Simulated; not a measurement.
# 1T-MnBr2 bilayer (AA) in a perpendicular field, part 3 of 4

Wanted: the out-of-plane response of the 1T-MnBr2 bilayer (AA). A positive field points along +c.

Plane-wave DFT, PBE-D3(BJ), built-in PAW.

So far. Step 7 (Atoms held, field 0.2 V/Å): The dipole is 0.129 e·Å, and the gap 1.134 eV.

## (8) Single point, field 0.3 V/Å

File input.yaml:

```yaml
crystal:
  lattice:
    - [3.8197651982, 0.0, 0.0]
    - [-1.9098825991, 3.3080136982, 0.0]
    - [0.0, 0.0, 27.270666473]
  atoms:
    - { symbol: Br, position: [0.6666666667, 0.3333333333, 0.3300249376], spin: 0.11 }
    - { symbol: Mn, position: [0.0, 0.0, 0.3859313136], spin: 4.41 }
    - { symbol: Br, position: [0.3333333333, 0.6666666667, 0.44160976], spin: 0.11 }
    - { symbol: Br, position: [0.6666666667, 0.3333333333, 0.5583902305], spin: -0.11 }
    - { symbol: Mn, position: [0.0, 0.0, 0.6140686839], spin: -4.41 }
    - { symbol: Br, position: [0.3333333333, 0.6666666667, 0.6699750624], spin: -0.11 }
magnetization:
  spin_polarized: true
kpoints:
  mp_grid: { grid: [18, 18, 1] }
  band_path:
    path: [[0, 0, 0], [0.5, 0, 0], [0.33333333, 0.33333333, 0], [0, 0, 0]]
    npoints: 16
hamiltonian:
  xc: pbe
  dispersion: d3bj
scf:
  occupations: { method: fermi_dirac, width: 0.05 }
  convergence: { dr2_threshold: 1.0e-10 }
efield:
  axis: 3
  dipole_correction: true
  ramp_position: 0.957
  ramp_width: 0.0859
  amplitude: 0.3
output:
  dos: { projected: true, e_range: [-6, 5] }
  bader: true
  write_potential: true
  write_density: true
  volumetric_format: npy
  elf: true
```

Started as:

```bash
$ dft run input.yaml --threads 4 --pin off --max-ram 12288MiB --backend cpu --events-out ev --progress --plain --runs-dir out
```

Numbers of over 12 decimals in the logs are rounded to 6 here.

What it wrote:

```text
[...]
Crystal: 6 atoms, lattice volume = 344.588 Å³
Basis set: ecut = 420 eV, 6763 PW (Γ)
Bands: 41, of which v1, the nominal top of the filled ones, is band 29 counted from 1 (28 counted from 0)
Symmetry: 6 space group operations
k-points: 37 of 324 (time reversal used)
[...]
Starting moments: Σ|m| = 9.26 μB on 6 of 6 sites
[...]
--- Bader charges: 6 sites ---
  site symbol  charge [e]  shift [e]    m [muB]
     0     Br     -0.6227     0.0007     0.2177
     1     Mn      1.2193     0.0013     4.5559
     2     Br     -0.6011     0.0007     0.2137
     3     Br     -0.6173     0.0007    -0.2094
     4     Mn      1.2201     0.0014    -4.5564
     5     Br     -0.5983     0.0007    -0.2215
  estimated error of the sums over rays = 3.3e-4 e
[key lines of the parts left out:]
SCF converged after 15 iterations
Magnetization: 0.0000 μB (29.0000 up, 29.0000 down)
Free energy (F): -18936.628577 eV
Fermi energy:    -0.111795 eV
Dipole field:    D = 0.101599 V/Å  (p = 0.193475 e·Å, saw-weighted, corrected)
```

It took 83 s on 4 threads of Arm Neoverse V1, shared host; peak memory 1.4 GiB.

The dipole is 0.193 e·Å, and the gap 0.973 eV.

## (9) Response, atoms held

This step: plane-wave DFT, PBE-D3(BJ), built-in PAW; response to a field along the normal, atoms held.

The dipoles give the slope, and the difference of two potentials shows where the field is screened.

This step gave:

* equivalent conductor thickness p/(ε₀AE): 9.228 Å
* distance between the outer atoms: 9.271 Å

Dipole of the cell against applied field:

| applied field (V/Å) | dipole of the cell (e·Å) |
| --- | --- |
| -0.050 | -0.0322 |
| 0.000 | 0 |
| 0.050 | 0.0322 |
| 0.100 | 0.0644 |
| 0.200 | 0.129 |
| 0.300 | 0.193 |

Table of total moment by applied field:

| applied field (V/Å) | total moment (μB) |
| --- | --- |
| -0.050 | -1.8e-10 |
| 0.000 | -8.2e-14 |
| 0.050 | 1.8e-10 |
| 0.100 | 1.8e-10 |
| 0.200 | 7.7e-11 |
| 0.300 | 2.3e-11 |

Local field over the applied field, running mean. From the potentials at -0.05 and 0.05 V/Å; running mean over 2.5 Å. Local field over applied field against z:

| z (Å) | local field over applied field |
| --- | --- |
| 4.5 | 0.999 |
| 5.0 | 0.998 |
| 5.5 | 0.992 |
| 6.0 | 0.976 |
| 6.5 | 0.931 |
| 7.0 | 0.835 |
| 7.5 | 0.687 |
| 8.0 | 0.517 |
| 8.5 | 0.352 |
| 9.0 | 0.230 |
| 9.5 | 0.170 |
| 10.0 | 0.154 |
| 10.5 | 0.147 |
| 11.0 | 0.152 |
| 11.5 | 0.165 |
| 12.0 | 0.210 |
| 12.5 | 0.299 |
| 13.0 | 0.392 |
| 13.5 | 0.437 |
| 14.0 | 0.424 |
| 14.5 | 0.353 |
| 15.0 | 0.254 |
| 15.5 | 0.183 |
| 16.0 | 0.157 |
| 16.5 | 0.149 |
| 17.0 | 0.149 |
| 17.5 | 0.159 |
| 18.0 | 0.190 |
| 18.5 | 0.278 |
| 19.0 | 0.425 |
| 19.5 | 0.596 |
| 20.0 | 0.759 |
| 20.5 | 0.887 |
| 21.0 | 0.957 |
| 21.5 | 0.985 |
| 22.0 | 0.995 |
| 22.5 | 0.999 |
| 23.0 | 1.000 |

The induced electron density oscillates, so the rows of the table below give means over windows of 2.98 Å about each position, cut where the curve ends. Its maxima inside the range that stand out by 2 % of the span (Å: e/Å³ per V/Å): 8.1: 0.00355, 11.1: 0.00123, 14.3: 0.00292, 17.3: 0.00127. Its minima: 9.9: -0.00127, 12.9: -0.00292, 16.2: -0.00123, 19.2: -0.00355.

Electrons, planar mean, per unit field. Induced electron density against z; means over each step:

| z (Å) | induced electron density (e/Å³ per V/Å) |
| --- | --- |
| 5.61 | 1.8e-4 |
| 8.59 | 0.00134 |
| 11.57 | -5.5e-4 |
| 14.55 | 6.7e-4 |
| 17.53 | -4.4e-4 |
| 20.51 | -0.00118 |

By hand: between -0.05 and 0.05 V/Å the dipole changes by 0.06443 e·Å, a slope of 0.6443 e·Å²/V. A perfect conductor of thickness t has p = ε₀AEt, so t = 180.95 × 0.6443 / 12.636 = 9.23 Å (e/ε₀ = 180.95 V·Å, A in Å²).

The induced dipole is that of a conductor 9.23 Å thick.

## (10) Relaxing in the field, field 0.1 V/Å

This step: plane-wave DFT, PBE-D3(BJ), built-in PAW.

Now the atoms may follow the field. A weak field makes forces of meV/Å to tens of meV/Å, so the force tolerance is set well below the usual one.

input.yaml, the sections that differ from step 8:

```yaml
kpoints:
  mp_grid: { grid: [12, 12, 1] }
efield:
  axis: 3
  dipole_correction: true
  ramp_position: 0.9597
  ramp_width: 0.0807
  amplitude: 0.1
relax:
  f_tol: 0.001
  max_steps: 60
output:
  write_potential: true
  write_density: true
  volumetric_format: npy
# crystal, magnetization, hamiltonian, scf: as in step 8
```

What it wrote:

```text
[...]
Crystal: 6 atoms, lattice volume = 344.588 Å³
Basis set: ecut = 420 eV, 6763 PW (Γ), exchange–correlation on 54×54×384 points (8 copies of the dense FFT grid, shifted against one another)
Bands: 41, of which v1, the nominal top of the filled ones, is band 29 counted from 1 (28 counted from 0)
Symmetry: 6 space group operations
k-points: 19 of 144 (time reversal used)
[...]
Starting moments: Σ|m| = 9.26 μB on 6 of 6 sites
[...]
SCF iter  16: F=-18936.602672 eV  HF=-18936.602672 eV  |F-HF|=1.46e-11  |Δ(HF+E_count)|=  1.31e-10  Δρ=3.33e-8 (↑3.33e-8 ↓3.27e-8)  dr2=1.38e-11  dr2_m=5.76e-13  M=0.000 μB ∫|m|=9.978 μB  ethr=1.00e-12  p=0.064 e·Å  D=3.38e-2 V/Å  ΔV_dip=-0.92 eV  dr2_dipole=2.38e-13  V_vac-E_F(+/−)=5.89/4.38 eV  ⟨swp⟩=5.0  Hψ=6989  notcnv=0
SCF 1 converged in 16 iterations: F = -18936.602672 eV  dr2 = 1.38e-11
[...]
relax step   1: F+E_penalty+E_count = -18936.60267177 eV  Δ(F+E_penalty+E_count) = +0.000e0 eV  max|allowed force component| = 3.869e-2 eV/Å  Δτ_max = 0.0000 Å  (16 SCF iters, accepted)
[...]
SCF iter  10: F=-18936.602827 eV  HF=-18936.602827 eV  |F-HF|=1.46e-11  |Δ(HF+E_count)|=  6.55e-11  Δρ=3.74e-8 (↑3.74e-8 ↓3.35e-8)  dr2=1.48e-11  dr2_m=1.36e-12  M=0.000 μB ∫|m|=9.978 μB  ethr=1.00e-12  p=0.069 e·Å  D=3.64e-2 V/Å  ΔV_dip=-0.99 eV  dr2_dipole=1.83e-13  V_vac-E_F(+/−)=5.86/4.41 eV  ⟨swp⟩=5.2  Hψ=7650  notcnv=0
SCF 2 converged in 10 iterations: F = -18936.602827 eV  dr2 = 1.48e-11
relax step   2: F+E_penalty+E_count = -18936.60282666 eV  Δ(F+E_penalty+E_count) = -1.549e-4 eV  max|allowed force component| = 1.387e-2 eV/Å  Δτ_max = 0.0050 Å  (10 SCF iters, accepted)
SCF iter   1: F=—  HF=-18936.602706 eV  |F-HF|=—  |Δ(HF+E_count)|=         —  Δρ=4.40e-5 (↑4.40e-5 ↓4.24e-5)  dr2=3.07e-5  dr2_m=3.09e-6  M=0.000 μB ∫|m|=9.978 μB  β_m=0.30  ethr=5.35e-7  p=0.069 e·Å  D=3.64e-2 V/Å  ΔV_dip=-0.99 eV  dr2_dipole=1.23e-5  V_vac-E_F(+/−)=5.86/4.41 eV  ⟨swp⟩=2.1  Hψ=2871  notcnv=0  defer=219
[...]
SCF iter   8: F=-18936.602850 eV  HF=-18936.602850 eV  |F-HF|=3.64e-12  |Δ(HF+E_count)|=  2.18e-11  Δρ=6.87e-8 (↑6.87e-8 ↓6.77e-8)  dr2=8.83e-11  dr2_m=4.40e-12  M=0.000 μB ∫|m|=9.978 μB  ethr=1.00e-12  p=0.068 e·Å  D=3.57e-2 V/Å  ΔV_dip=-0.97 eV  dr2_dipole=1.38e-11  V_vac-E_F(+/−)=5.87/4.40 eV  ⟨swp⟩=5.8  Hψ=7956  notcnv=0
SCF 3 converged in 8 iterations: F = -18936.602850 eV  dr2 = 8.83e-11
relax step   3: F+E_penalty+E_count = -18936.60284968 eV  Δ(F+E_penalty+E_count) = -2.302e-5 eV  max|allowed force component| = 8.130e-4 eV/Å  Δτ_max = 0.0012 Å  (8 SCF iters, accepted)
[...]
the band table was solved once a step of the walk had ended and its energy, with any forces and stress, was formed, with the checks that follow a solve (9802 applications of the Hamiltonian). They found nothing against the state; the energy, forces and stress were not computed again (output.eigenvalues in the input reference)
[...]
SCF converged after 8 iterations
Stability not checked: this state was not tested for a lower state beside it, because the mixer in use, unlike msr1, does not test its closes by its own steps (another_mixer; see scf.mixing.algorithm and scf.lower_state_search)
Magnetization: 0.0000 μB (29.0000 up, 29.0000 down)
Absolute magnetization: 9.9760 μB (∫|ρ↑−ρ↓|, with the PAW one-centre terms)
[...]
Per-site moments (μB) at R_I (Å): [(0.110878, 1.107154), (4.407046, 1.103369), (0.110584, 1.103369), (-0.109210, 1.105587), (-4.408962, 1.104907), (-0.112100, 1.104907)]
Free energy (F): -18936.602850 eV
[...]
Internal energy: -18936.602849 eV  (E = F + TS)
E sigma→0 (E₀):  -18936.602850 eV
Entropy (-TS):   -0.000000 eV (-0.000 meV/atom)
Fermi energy:    -0.111242 eV
Dipole field:    D = 0.035697 V/Å  (p = 0.067979 e·Å, saw-weighted, corrected)
Work function:   not extracted (applied field tilts the vacuum); planar V_es + V_field profile in the machine report
[...]
--- Forces (eV/Å), atoms counted from 1 ---
  atom   1  Br     0.00000000     0.00000000    -0.00049363
  atom   2  Mn     0.00000000     0.00000000    -0.00013175
  atom   3  Br     0.00000000    -0.00000000     0.00081266
  atom   4  Br     0.00000000     0.00000000    -0.00031660
  atom   5  Mn    -0.00000000     0.00000000    -0.00004611
  atom   6  Br     0.00000000    -0.00000000     0.00017365
  max |Σ_I F_I| component: 1.78e-6 eV/Å
--- Band table (eV; the first three rows and the last of 38) ---
  k-point 0 ↑: bands = [... 25 lower, -2.1591, -2.1591, -0.9047, -0.9047, 1.0356, 1.0356, 1.1915, 2.0787, ... 8 higher]
  k-point 1 ↑: bands = [... 25 lower, -2.2831, -2.2317, -1.0929, -0.9390, 1.0309, 1.0972, 1.2538, 1.9590, ... 8 higher]
  k-point 2 ↑: bands = [... 25 lower, -2.3849, -2.3082, -1.4087, -1.0079, 0.9728, 1.2395, 1.3877, 1.8248, ... 8 higher]
  k-point 18 ↓: bands = [... 25 lower, -2.5480, -2.5379, -1.2329, -1.2134, 1.1548, 1.3153, 1.3218, 1.9016, ... 8 higher]
--- Relaxed structure (3 steps of the walk, 3 accepted, 0 SCFs on fresh bases) ---
  F+E_penalty+E_count = -18936.60284968 eV   max|allowed force component| = 8.130e-4 eV/Å
  atoms:
    - { symbol: Br, position: [0.666667, 0.333333, 0.329924] }
    - { symbol: Mn, position: [0, 0, 0.386021] }
    - { symbol: Br, position: [0.333333, 0.666667, 0.441527] }
    - { symbol: Br, position: [0.666667, 0.333333, 0.558358] }
    - { symbol: Mn, position: [0, 0, 0.614212] }
    - { symbol: Br, position: [0.333333, 0.666667, 0.669958] }
```

Elapsed: 54 s, on 4 threads; peak memory 0.93 GiB.

Hardly anything moved in the relaxation; the energy changed by under 0.2 meV an atom.

This step gave:

```
site moments            : 0.1109, 4.407, 0.1106, -0.1092, -4.409, -0.1121 μB
dipole along the normal : 0.06798 e·Å
```

The relaxation took 3 steps and lowered the energy by 1.8e-4 eV; the largest force on the free atoms ends at 8.1e-4 eV/Å.

The dipole is 0.0680 e·Å, and the gap on the mesh 1.321 eV.

## (11) Relaxing in the field, field -0.1 V/Å

The opposite sign, again from the field-free geometry; the difference of the two cancels what relaxes without a field.

input.yaml: that of step 10 with these lines changed.

```diff
@@ -27,3 +27,3 @@
   ramp_width: 0.0807
-  amplitude: 0.1
+  amplitude: -0.1
 relax:
```

What it wrote:

```text
[...]
Crystal: 6 atoms, lattice volume = 344.588 Å³
Basis set: ecut = 420 eV, 6763 PW (Γ), exchange–correlation on 54×54×384 points (8 copies of the dense FFT grid, shifted against one another)
Bands: 41, of which v1, the nominal top of the filled ones, is band 29 counted from 1 (28 counted from 0)
Symmetry: 6 space group operations
[...]
F+E_penalty+E_count = -18936.60284968 eV   max|allowed force component| = 8.136e-4 eV/Å
  atoms:
    - { symbol: Br, position: [0.666667, 0.333333, 0.330042] }
    - { symbol: Mn, position: [0, 0, 0.385788] }
    - { symbol: Br, position: [0.333333, 0.666667, 0.441642] }
    - { symbol: Br, position: [0.666667, 0.333333, 0.558473] }
    - { symbol: Mn, position: [0, 0, 0.613979] }
    - { symbol: Br, position: [0.333333, 0.666667, 0.670076] }
[key lines of the parts left out:]
SCF converged after 8 iterations
Magnetization: -0.0000 μB (29.0000 up, 29.0000 down)
Free energy (F): -18936.602850 eV
Fermi energy:    -0.111066 eV
Dipole field:    D = -0.035697 V/Å  (p = -0.067979 e·Å, saw-weighted, corrected)
```

It took 59 s on 4 threads; peak memory 0.92 GiB.

Hardly anything moved in the relaxation; the energy changed by under 0.2 meV an atom.

This step gave:

```
site moments            : 0.1121, 4.409, 0.1092, -0.1106, -4.407, -0.1109 μB
dipole along the normal : -0.06798 e·Å
```

The relaxation took 3 steps and lowered the energy by 1.8e-4 eV; the largest force on the free atoms ends at 8.1e-4 eV/Å.

The dipole is -0.0680 e·Å, and the gap on the mesh 1.321 eV.

## (12) Response, atoms relaxed

This step: plane-wave DFT, PBE-D3(BJ), built-in PAW; response to a field along the normal, atoms relaxed.

The same analysis on the two relaxed runs holds the ionic part too; their mesh is coarser, so small differences from the held value can come from that.

This step gave:

* equivalent conductor thickness p/(ε₀AE): 9.735 Å
* distance between the outer atoms: 9.273 Å

The dipole of the cell by applied field:

| applied field (V/Å) | dipole of the cell (e·Å) |
| --- | --- |
| -0.1000 | -0.0680 |
| 0.1000 | 0.0680 |

The total moment by applied field:

| applied field (V/Å) | total moment (μB) |
| --- | --- |
| -0.1000 | -1.4e-10 |
| 0.1000 | 1.4e-10 |

Local field over the applied field, running mean. From the potentials at -0.1 and 0.1 V/Å; running mean over 2.5 Å. The local field over applied field by z:

z (Å), local field over applied field and a bar from the least value:
```
      4.5      0.999 ##############################
      5.0      0.997 ##############################
      5.5      0.991 ##############################
      6.0      0.973 #############################
      6.5      0.916 ############################
      7.0      0.749 ########################
      7.5      0.638 #####################
      8.0      0.620 ####################
      8.5      0.566 ###################
      9.0      0.319 #############
      9.5      0.100 #######
     10.0     -0.109 ##
     10.5     -0.173 
     11.0     -0.125 #
     11.5      0.079 ######
     12.0      0.281 ############
     12.5      0.510 #################
     13.0      0.472 #################
     13.5      0.309 ############
     14.0      0.369 ##############
     14.5      0.519 ##################
     15.0      0.421 ###############
     15.5      0.167 #########
     16.0     -0.014 ####
     16.5     -0.165 
     17.0     -0.162 
     17.5     -0.007 ####
     18.0      0.178 #########
     18.5      0.448 ################
     19.0      0.605 ####################
     19.5      0.627 ####################
     20.0      0.660 #####################
     20.5      0.848 ##########################
     21.0      0.949 #############################
     21.5      0.984 ##############################
     22.0      0.995 ##############################
     22.5      0.999 ##############################
     23.0      1.000 ##############################
```

Electrons, planar mean, per unit field. Induced electron density against z:

| z (Å) | induced electron density (e/Å³ per V/Å) |
| --- | --- |
| 4.5 | 2.7e-6 |
| 5.0 | 9.7e-6 |
| 5.5 | 3.4e-5 |
| 6.0 | 1.1e-4 |
| 6.5 | 3.6e-4 |
| 7.0 | 0.00111 |
| 7.5 | 0.00321 |
| 8.0 | 0.00784 |
| 8.5 | 0.00587 |
| 9.0 | 8.0e-5 |
| 9.5 | -0.00874 |
| 10.0 | -0.0567 |
| 10.5 | -0.0102 |
| 11.0 | 0.0648 |
| 11.5 | 0.0102 |
| 12.0 | 2.0e-4 |
| 12.5 | -0.00486 |
| 13.0 | -0.00731 |
| 13.5 | -0.00141 |
| 14.0 | 0.00402 |
| 14.5 | 0.00859 |
| 15.0 | 0.00142 |
| 15.5 | -0.00260 |
| 16.0 | -0.0250 |
| 16.5 | -0.0782 |
| 17.0 | 0.0774 |
| 17.5 | 0.0243 |
| 18.0 | 0.00261 |
| 18.5 | -0.00143 |
| 19.0 | -0.00907 |
| 19.5 | -0.00544 |
| 20.0 | -0.00199 |
| 20.5 | -6.7e-4 |
| 21.0 | -2.1e-4 |
| 21.5 | -6.6e-5 |
| 22.0 | -1.9e-5 |
| 22.5 | -5.4e-6 |

The induced dipole is that of a conductor 9.73 Å thick.

(Continued in part 4 of 4.)

[Logs are printed without paths, hosts, clocks, repeated set-up lines and the standing remarks that a program may print on its own settings, such as how far it seeks lower states.]

[Hosts, paths, dates, database ids (printed as entryN), source tags and the programs' standing remarks are cut or masked in the printed files.]

[Maps of the electrostatic potential energy from the program leave out the sawtooth potential of an applied field or a dipole correction, so their vacuum need not be flat; planar profiles and work functions include it.]
